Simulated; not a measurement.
# 1T-CdBr2 monolayer in a perpendicular field, part 3 of 3

Wanted: the out-of-plane response of the 1T-CdBr2 monolayer. A positive field points along +c.

Plane-wave DFT, PBE-D3(BJ), built-in PAW (the session's first sound run).

So far. Step 8 (Single point, field 0.35 V/Å): The dipole is 0.124 e·Å, and the gap 3.272 eV. Step 9 (Response, atoms held): The induced dipole is that of a conductor 4.65 Å thick.

### Step 10. With spin-orbit coupling

This step: plane-wave DFT, PBE, fully relativistic PAW with spin-orbit coupling.

Heavy atoms split their bands by spin-orbit coupling, so this run uses fully relativistic files and two-component states.

Contents of input.yaml:

```yaml
crystal:
  lattice:
    - [3.9947562557, 0.0, 0.0]
    - [-1.9973781278, 3.4595603993, 0.0]
    - [0.0, 0.0, 21.1729555578]
  atoms:
    - { symbol: Br, position: [0.6666666667, 0.3333333333, 0.4250705564] }
    - { symbol: Cd, position: [0.0, 0.0, 0.5] }
    - { symbol: Br, position: [0.3333333333, 0.6666666667, 0.5749294436] }
kpoints:
  mp_grid: { grid: [12, 12, 1] }
  band_path: { path: [[0, 0, 0], [0.12, 0, 0]], npoints: 24 }
hamiltonian:
  xc: pbe
  pseudopotentials: { kind: paw_fr }
magnetization:
  noncollinear: true
  spin_orbit: true
scf:
  occupations: { method: fermi_dirac, width: 0.05 }
  convergence: { dr2_threshold: 1.0e-09 }
efield:
  axis: 3
  dipole_correction: true
  ramp_position: 0.97
  ramp_width: 0.06
  amplitude: 0
output:
  write_potential: true
  write_density: true
  volumetric_format: npy
```

The run is started by

```console
dft run input.yaml --threads 4 --pin off --max-ram 6144MiB --backend cpu --events-out ev --progress --plain --runs-dir out
```

Numbers of over 12 decimals in the logs are rounded to 6 here.

Log:

```text
[...]
non-collinear run that drives no moment, with spin-orbit: no starting moment large enough to seed its density (crystal.atoms[].spin), no starting occupations that ask for one, no magnetisation constraint and no magnetic field, so the semilocal B_xc is pinned to zero
Crystal: 3 atoms, lattice volume = 292.612 Å³
Basis set: ecut = 420 eV, 5771 PW (Γ)
Bands: 42, of which v1, the nominal top of the filled ones, is band 34 counted from 1 (33 counted from 0)
Symmetry: 6 space group operations + 6 with time reversal
k-points: 19 of 144 (time reversal used)
Projection manifold: j_resolved (fully-relativistic pseudo-atomic orbitals)
[...]
SCF iter   1: F=—  HF=-13827.342504 eV  |F-HF|=—  |Δ(HF+E_count)|=         —  Δρ=1.46e-2  dr2=1.64e0  dr2_m=0.00e0 (ungated)  ethr=3.10e-3  |M|=0.00e0 ∫|m|=0.00e0 μB  |m|>n=0.0e0 m-floor=0.0e0 τ_xc=0.0e0  β_m=0.30  p=0.000 e·Å  D=1.91e-14 V/Å  ΔV_dip=-0.00 eV  dr2_dipole=3.37e-7  V_vac-E_F(+/−)=5.31/5.31 eV  ⟨swp⟩=13.4  Hψ=5052  notcnv=0  defer=16
[...]
spin=Noncollinear: Resta preconditioning applied to the charge; magnetization (m_x, m_y, m_z) channels mix plain (no charge-response kernel on spin).
SCF iter   2: F=—  HF=-13826.954308 eV  |F-HF|=—  |Δ(HF+E_count)|=   3.88e-1  Δρ=8.36e-3  dr2=3.35e-1  dr2_m=0.00e0 (ungated)  ethr=3.10e-3  |M|=0.00e0 ∫|m|=0.00e0 μB  |m|>n=0.0e0 m-floor=0.0e0 τ_xc=0.0e0  β_m=0.41  p=-0.000 e·Å  D=-1.03e-4 V/Å  ΔV_dip=0.00 eV  dr2_dipole=2.10e-7  V_vac-E_F(+/−)=5.48/5.48 eV  ⟨swp⟩=3.6  Hψ=1441  notcnv=0  defer=58
[...]
SCF iter  10: F=-13826.864572 eV  HF=-13826.864572 eV  |F-HF|=4.55e-11  |Δ(HF+E_count)|=  8.64e-10  Δρ=1.42e-7  dr2=8.42e-11  dr2_m=0.00e0 (ungated)  ethr=2.94e-12  |M|=0.00e0 ∫|m|=0.00e0 μB  |m|>n=0.0e0 m-floor=0.0e0 τ_xc=0.0e0  p=-0.000 e·Å  D=-3.86e-7 V/Å  ΔV_dip=0.00 eV  dr2_dipole=3.34e-12  V_vac-E_F(+/−)=5.45/5.45 eV  ⟨swp⟩=14.7  Hψ=2998  notcnv=0
SCF 1 converged in 10 iterations: F = -13826.864572 eV  dr2 = 8.42e-11
[...]
SCF converged after 10 iterations
Magnetization: |M| = 0.0000 μB,  M = (+0.0000, +0.0000, +0.0000) μB
Absolute magnetization: 0.0000 μB (∫|m|)
  site 0: m = (+0.0000, +0.0000, +0.0000) μB, |m| = 0.0000 μB  (R = 1.15 Å)
  site 1: m = (+0.0000, +0.0000, +0.0000) μB, |m| = 0.0000 μB  (R = 1.15 Å)
  site 2: m = (+0.0000, +0.0000, +0.0000) μB, |m| = 0.0000 μB  (R = 1.15 Å)
Free energy (F): -13826.864572 eV
[...]
Internal energy: -13826.864572 eV  (E = F + TS)
E sigma→0 (E₀):  -13826.864572 eV
Fermi energy:    -2.089795 eV
Dipole field:    D = 0.000002 V/Å  (p = 0.000003 e·Å, saw-weighted, corrected)
Work function:   Φ+ = 5.4480 eV   Φ− = 5.4480 eV
[...]
--- Band table (eV; the first three rows and the last of 19) ---
  k-point 0: bands = [... 30 lower, -4.0087, -4.0087, -3.6840, -3.6840, -0.5440, -0.5440, 1.5301, 1.5301, ... 4 higher]
  k-point 1: bands = [... 30 lower, -4.0267, -4.0267, -3.7767, -3.7767, -0.3302, -0.3302, 1.8034, 1.8034, ... 4 higher]
  k-point 2: bands = [... 30 lower, -4.3109, -4.3109, -3.8404, -3.8404, 0.0995, 0.0995, 2.3202, 2.3202, ... 4 higher]
  k-point 18: bands = [... 30 lower, -4.3229, -4.3229, -4.2280, -4.2280, 0.5216, 0.5216, 3.5184, 3.5184, ... 4 higher]
```

Elapsed: 33 s, on 4 threads of Arm Neoverse V1, shared host; peak memory 1.4 GiB; 2.1 min of CPU time.

Numbers from this step:

| Quantity | Value |
| --- | --- |
| gap on the k-mesh | 3.140 eV |
| dipole along the normal | 2.66e-6 e·Å |
| gap along the path | 3.140 eV |
| smallest direct gap along the path | 3.140 eV |
| ionisation energy, upper face | 7.042 eV |
| electron affinity, upper face | 3.902 eV |
| gap, the smaller of path and mesh | 3.140 eV |

The electronic bands at the labelled points (eV, zero at the Fermi level of the run, which the smearing sets inside the gap):

```csv
point,band 31,band 32,band 33,band 34,band 35,band 36,band 37,band 38
Γ,-1.92,-1.92,-1.59,-1.59,1.55,1.55,3.62,3.62
halfway,-1.90,-1.90,-1.65,-1.65,1.66,1.66,3.77,3.77
end,-2.04,-2.04,-1.73,-1.73,1.95,1.95,4.14,4.14
```

The gap is 3.14 eV, with the valence edge 7.04 eV and the conduction edge 3.90 eV under the upper vacuum level.

### Step 11. With spin-orbit coupling, field -0.2 V/Å

The same in a field along the normal.

input.yaml, as its differences from that of step 10:

```diff
@@ -24,5 +24,5 @@
   dipole_correction: true
-  ramp_position: 0.97
-  ramp_width: 0.06
-  amplitude: 0
+  ramp_position: 0.948
+  ramp_width: 0.1039
+  amplitude: -0.2
 output:
```

Log:

```text
[...]
Crystal: 3 atoms, lattice volume = 292.612 Å³
Basis set: ecut = 420 eV, 5771 PW (Γ)
Bands: 42, of which v1, the nominal top of the filled ones, is band 34 counted from 1 (33 counted from 0)
Symmetry: 6 space group operations + 6 with time reversal
k-points: 19 of 144 (time reversal used)
[...]
k-point 1: bands = [... 30 lower, -4.0335, -4.0213, -3.7743, -3.7716, -0.3357, -0.3331, 1.7903, 1.7989, ... 4 higher]
  k-point 2: bands = [... 30 lower, -4.3178, -4.3036, -3.8397, -3.8372, 0.0943, 0.0976, 2.2761, 2.2976, ... 4 higher]
  k-point 18: bands = [... 30 lower, -4.3480, -4.2991, -4.2446, -4.2125, 0.5189, 0.5202, 3.5061, 3.5214, ... 4 higher]
[key lines of the parts left out:]
SCF converged after 10 iterations
Magnetization: |M| = 0.0000 μB,  M = (+0.0000, +0.0000, +0.0000) μB
Free energy (F): -13826.871677 eV
Fermi energy:    -2.090363 eV
Dipole field:    D = -0.043937 V/Å  (p = -0.071049 e·Å, saw-weighted, corrected)
```

The job ended after 33 s (4 threads; peak memory 1.4 GiB; 2.1 min of CPU time).

This step gave:

```
gap on the k-mesh                  : 3.132 eV
dipole along the normal            : -0.07105 e·Å
gap along the path                 : 3.132 eV
smallest direct gap along the path : 3.132 eV
gap, the smaller of path and mesh  : 3.132 eV
```

The dipole is -0.0710 e·Å, and the gap 3.132 eV.

### Step 12. The same run with other settings

This step: plane-wave DFT, PBE-D3(BJ), built-in PAW.

A run with a changed input: it repeats the earlier run at 0.1 V/Å with scf.occupations.width from 0.05 removed and scf.occupations.method from fermi_dirac to tetrahedron.

input.yaml, the sections that differ from step 11:

```yaml
kpoints:
  mp_grid: { grid: [12, 12, 1] }
  band_path:
    path: [[0, 0, 0], [0.5, 0, 0], [0.33333333, 0.33333333, 0], [0, 0, 0]]
    npoints: 16
hamiltonian:
  xc: pbe
  dispersion: d3bj
scf:
  occupations: { method: tetrahedron }
  convergence: { dr2_threshold: 1.0e-10 }
efield:
  axis: 3
  dipole_correction: true
  ramp_position: 0.948
  ramp_width: 0.1039
  amplitude: 0.1
# crystal, output: as in step 11
# magnetization: removed
```

Log:

```text
[...]
Crystal: 3 atoms, lattice volume = 292.612 Å³
Basis set: ecut = 420 eV, 5771 PW (Γ)
Bands: 21, of which v1, the nominal top of the filled ones, is band 17 counted from 1 (16 counted from 0)
Symmetry: 6 space group operations
k-points: 19 of 144 (time reversal used)
[...]
SCF iter   1: F=—  HF=-13824.557960 eV  |F-HF|=—  |Δ(HF+E_count)|=         —  Δρ=1.46e-2  dr2=1.63e0  ethr=3.10e-3  p=0.038 e·Å  D=2.36e-2 V/Å  ΔV_dip=-0.50 eV  dr2_dipole=7.90e-5  V_vac-E_F(+/−)=7.88/6.55 eV  ⟨swp⟩=10.4  Hψ=2638  notcnv=0
[...]
SCF iter  11: F=-13824.074255 eV  HF=-13824.074255 eV  |F-HF|=1.82e-12  |Δ(HF+E_count)|=  5.49e-10  Δρ=5.33e-8  dr2=6.74e-12  ethr=1.00e-12  p=0.035 e·Å  D=2.20e-2 V/Å  ΔV_dip=-0.46 eV  dr2_dipole=4.77e-17  V_vac-E_F(+/−)=7.85/6.49 eV  ⟨swp⟩=2.8  Hψ=867  notcnv=0
SCF 1 converged in 11 iterations: F = -13824.074255 eV  dr2 = 6.74e-12
[...]
SCF converged after 11 iterations
Stability not checked: this state was not tested for a lower state beside it, because cold or Methfessel-Paxton smearing, or corrected tetrahedra, fill the levels in a way that the test cannot read (fill_not_monotonic; see scf.lower_state_search)
Free energy (F): -13824.074255 eV
[...]
Internal energy: -13824.074255 eV  (E = F + TS)
E sigma→0 (E₀):  -13824.074255 eV
Fermi energy:    -3.845687 eV
Dipole field:    D = 0.021952 V/Å  (p = 0.035498 e·Å, saw-weighted, corrected)
Work function:   not extracted (applied field tilts the vacuum); planar V_es + V_field profile in the machine report
[...]
--- Band table (eV; the first three rows and the last of 19) ---
  k-point 0: bands = [... 13 lower, -4.2460, -4.2460, -3.8457, -3.8457, -0.5522, 1.5367, 2.7717, 3.3160]
  k-point 1: bands = [... 13 lower, -4.4623, -4.3141, -4.0280, -3.8529, -0.3382, 1.8100, 2.8324, 3.3519]
  k-point 2: bands = [... 13 lower, -4.5276, -4.4904, -4.4108, -3.8765, 0.0923, 2.3256, 2.9766, 3.3720]
  k-point 18: bands = [... 13 lower, -5.9559, -5.6654, -4.2994, -4.2801, 0.5177, 3.5712, 3.5781, 5.2624]
```

Elapsed: 6.5 s, on 4 threads; peak memory 0.52 GiB.

This step gave:

* gap on the k-mesh: 3.293 eV
* dipole along the normal: 0.03550 e·Å
* gap along the path: 3.293 eV
* smallest direct gap along the path: 3.293 eV
* gap, the smaller of path and mesh: 3.293 eV

Electronic bands along the path, in eV, zero at the Fermi level:

```csv
point,band 14,band 15,band 16,band 17,band 18,band 19,band 20,band 21
Γ,-0.40,-0.40,0.00,0.00,3.29,5.38,6.62,7.16
halfway,-1.05,-0.87,-0.51,-0.07,4.18,6.19,7.27,7.59
M,-1.38,-1.29,-0.32,-0.14,3.76,6.12,8.06,8.11
halfway,-1.71,-1.45,-0.43,-0.31,4.12,6.78,7.87,8.42
K,-2.11,-1.82,-0.45,-0.43,4.36,7.42,7.42,9.11
halfway,-1.52,-0.82,-0.44,-0.30,4.33,6.78,7.07,7.74
Γ,-0.40,-0.40,0.00,0.00,3.29,5.38,6.62,7.16
```

```csv
quantity,this run,earlier run,difference
dipole along the normal (e·Å),0.03550,0.03550,-7.3e-7
gap along the path (eV),3.293,3.293,1.0e-6
smallest direct gap along the path (eV),3.293,3.293,1.0e-6
gap on the k-mesh (eV),3.293,3.293,1.0e-6
```

Nothing in the table moves by 0.01 in its unit (for the dipole 0.5 % and 5e-5 e·Å). The run took 11 SCF cycles against 10.

The path shows a direct gap of 3.29 eV (valence top at Γ, conduction bottom at Γ).

### Step 13. Varying the input

This step: plane-wave DFT, PBE-D3(BJ), built-in PAW, but for the change named below.

Another changed input: it repeats the earlier run at 0.1 V/Å with scf.occupations.method from fermi_dirac to gaussian, scf.occupations.width from 0.05 to 0.3, hamiltonian.dispersion from d3bj to d3bjatm and basis.ecutrho_ratio to 9.

input.yaml, as its differences from that of step 12:

```diff
@@ -16,5 +16,5 @@
   xc: pbe
-  dispersion: d3bj
+  dispersion: d3bjatm
 scf:
-  occupations: { method: tetrahedron }
+  occupations: { method: gaussian, width: 0.3 }
   convergence: { dr2_threshold: 1.0e-10 }
@@ -30 +30,3 @@
   volumetric_format: npy
+basis:
+  ecutrho_ratio: 9
```

Log:

```text
[...]
Crystal: 3 atoms, lattice volume = 292.612 Å³
Basis set: ecut = 420 eV, 5771 PW (Γ)
Bands: 21, of which v1, the nominal top of the filled ones, is band 17 counted from 1 (16 counted from 0)
Symmetry: 6 space group operations
k-points: 19 of 144 (time reversal used)
[...]
SCF iter   1: F=—  HF=-13824.550674 eV  |F-HF|=—  |Δ(HF+E_count)|=         —  Δρ=1.46e-2  dr2=1.63e0  ethr=3.10e-3  p=0.038 e·Å  D=2.36e-2 V/Å  ΔV_dip=-0.50 eV  dr2_dipole=7.72e-5  V_vac-E_F(+/−)=6.02/4.69 eV  ⟨swp⟩=8.5  Hψ=2389  notcnv=0
[...]
SCF iter  10: F=-13824.067229 eV  HF=-13824.067229 eV  |F-HF|=5.09e-11  |Δ(HF+E_count)|=   1.31e-9  Δρ=1.30e-7  dr2=5.45e-11  ethr=1.00e-12  p=0.035 e·Å  D=2.20e-2 V/Å  ΔV_dip=-0.46 eV  dr2_dipole=1.27e-14  V_vac-E_F(+/−)=6.18/4.81 eV  ⟨swp⟩=7.5  Hψ=1740  notcnv=0
SCF 1 converged in 10 iterations: F = -13824.067229 eV  dr2 = 5.45e-11
[...]
SCF converged after 10 iterations
Free energy (F): -13824.067229 eV
[...]
Internal energy: -13824.067229 eV  (E = F + TS)
E sigma→0 (E₀):  -13824.067229 eV
Fermi energy:    -2.169191 eV
Dipole field:    D = 0.021951 V/Å  (p = 0.035496 e·Å, saw-weighted, corrected)
Work function:   not extracted (applied field tilts the vacuum); planar V_es + V_field profile in the machine report
[...]
--- Band table (eV; the first three rows and the last of 19) ---
  k-point 0: bands = [... 13 lower, -4.2460, -4.2460, -3.8457, -3.8457, -0.5523, 1.5366, 2.7758, 3.3192]
  k-point 1: bands = [... 13 lower, -4.4624, -4.3141, -4.0281, -3.8529, -0.3383, 1.8099, 2.8359, 3.3527]
  k-point 2: bands = [... 13 lower, -4.5277, -4.4904, -4.4108, -3.8765, 0.0923, 2.3254, 2.9781, 3.3727]
  k-point 18: bands = [... 13 lower, -5.9560, -5.6654, -4.2994, -4.2801, 0.5177, 3.5711, 3.5780, 5.2623]
```

Run time: 7 s. Hardware: 4 threads; peak memory 0.72 GiB.

```csv
quantity,this run,earlier run,difference
dipole along the normal (e·Å),0.03550,0.03550,-2.5e-6
gap along the path (eV),3.293,3.293,-4.5e-5
smallest direct gap along the path (eV),3.293,3.293,-4.5e-5
gap on the k-mesh (eV),3.293,3.293,-4.5e-5
```

Nothing in the table moves by 0.01 in its unit (for the dipole 0.5 % and 5e-5 e·Å).

The change did no harm here.

### Step 14. What came out

```
gap without field                          : 3.30 eV
ionisation energy, upper face              : 7.21 eV
electron affinity, upper face              : 3.91 eV
equivalent conductor thickness, atoms held : 4.65 Å
```

**Reading.** The induced dipole equals that of a perfect conductor 4.65 Å thick, while the outer atoms lie 3.17 Å apart; an out-of-plane ε follows only once a thickness t is chosen, by 1 − 1/ε = 4.65 Å / t. The gap goes from 3.30 eV to 3.27 eV at 0.35 V/Å. Semilocal functionals give gaps that are too small, and excitons are not included. The field series itself is without spin-orbit coupling.

[Logs are printed without paths, hosts, clocks, repeated set-up lines and the standing remarks that a program may print on its own settings, such as how far it seeks lower states.]

[Hosts, paths, dates, database ids (printed as entryN), source tags and the programs' standing remarks are cut or masked in the printed files.]

[Maps of the electrostatic potential energy from the program leave out the sawtooth potential of an applied field or a dipole correction, so their vacuum need not be flat; planar profiles and work functions include it.]
